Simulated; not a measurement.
## Cd(1−x)Hg(x)Te (zinc blende start): volume against x, fitted and tested on a withheld row

System: Cd(1−x)Hg(x)Te (zinc blende start). Ordered cells of 8 atoms, one for each x, each relaxed inside the symmetry of its start. From the study “Cd(1−x)Hg(x)Te (zinc blende start): ordered cells across the composition range”.

Method: DFT LDA, scalar-relativistic, plane waves, PAW; PAW set soft_1. Settings shared by all rows: cutoff 420 eV, 6×6×6 k-mesh. Spin-orbit coupling is left out, which can matter for the heavy elements here. The PAW files were made for PBE; the program adapts parts of them to the functional of the run, but their partial waves stay those of PBE, an approximation that was not tested in this session.

One ordering for each x.

Computed values, one withheld:

```csv
x,volume (Å³/atom)
0,32.911
0.25,?
0.5,33.108
0.75,33.205
1,33.303
```

**Question.** Choose a law, fit it, and give the withheld volume (x = 0.25).

**Law.** Alloy properties are written as the straight line between the end members (for lattice constants, Vegard's rule) less a bowing term b x (1 − x). In symbols, y = c0 (1 − x) + c1 x − c2 x (1 − x), with volume in Å³/atom.

**Fit.** Least squares on 4 rows gives c0 = 32.9111, c1 = 33.3028 and c2 = -0.0029091.

```csv
x,computed,fit,computed − fit
0,32.911,32.9111,-0.0001
0.5,33.108,33.1077,0.0003
0.75,33.205,33.2054,-0.0004
1,33.303,33.3028,0.0002
```

The bowing parameter is b = c2 = -0.00291 Å³/atom; at x = 0.5 it moves the value by 0.0022 % from the straight line.

**Prediction.** At x = 0.25 the law predicts 33.0096 Å³/atom. The computed value is 33.008 Å³/atom, 0.0016 below the prediction (under 0.1 % of it). The row lies between fitted rows, so this is an interpolation.

Wall times in the study that this comes from, which may hold more runs than are used here (LDA, 8 atoms, k-mesh 6×6×6, cutoff 420 eV), all on 4 threads of Arm Neoverse V2, shared host:

| run | formula | runs | wall time |
| --- | --- | --- | --- |
| cell relaxation | CdTe | 2 | 15 to 32 s each |
| DFPT phonons | CdTe | 1 | 2.7 min |
| cell relaxation | HgTe | 2 | 25 to 26 s each |
| DFPT phonons | HgTe | 1 | 2.7 min |
| cell relaxation | CdHgTe2 | 2 | 52 to 58 s each |
| DFPT phonons | CdHgTe2 | 1 | 9.9 min |
| cell relaxation | Cd3HgTe4 | 2 | 16 to 40 s each |
| DFPT phonons | Cd3HgTe4 | 1 | 7.5 min |
| cell relaxation | CdHg3Te4 | 2 | 28 to 29 s each |
| DFPT phonons | CdHg3Te4 | 1 | 7.3 min |

[Logs are printed without paths, hosts, clocks, repeated set-up lines and the standing remarks that a program may print on its own settings, such as how far it seeks lower states.]

[Hosts, paths, dates, database ids (printed as entryN), source tags and the programs' standing remarks are cut or masked in the printed files.]
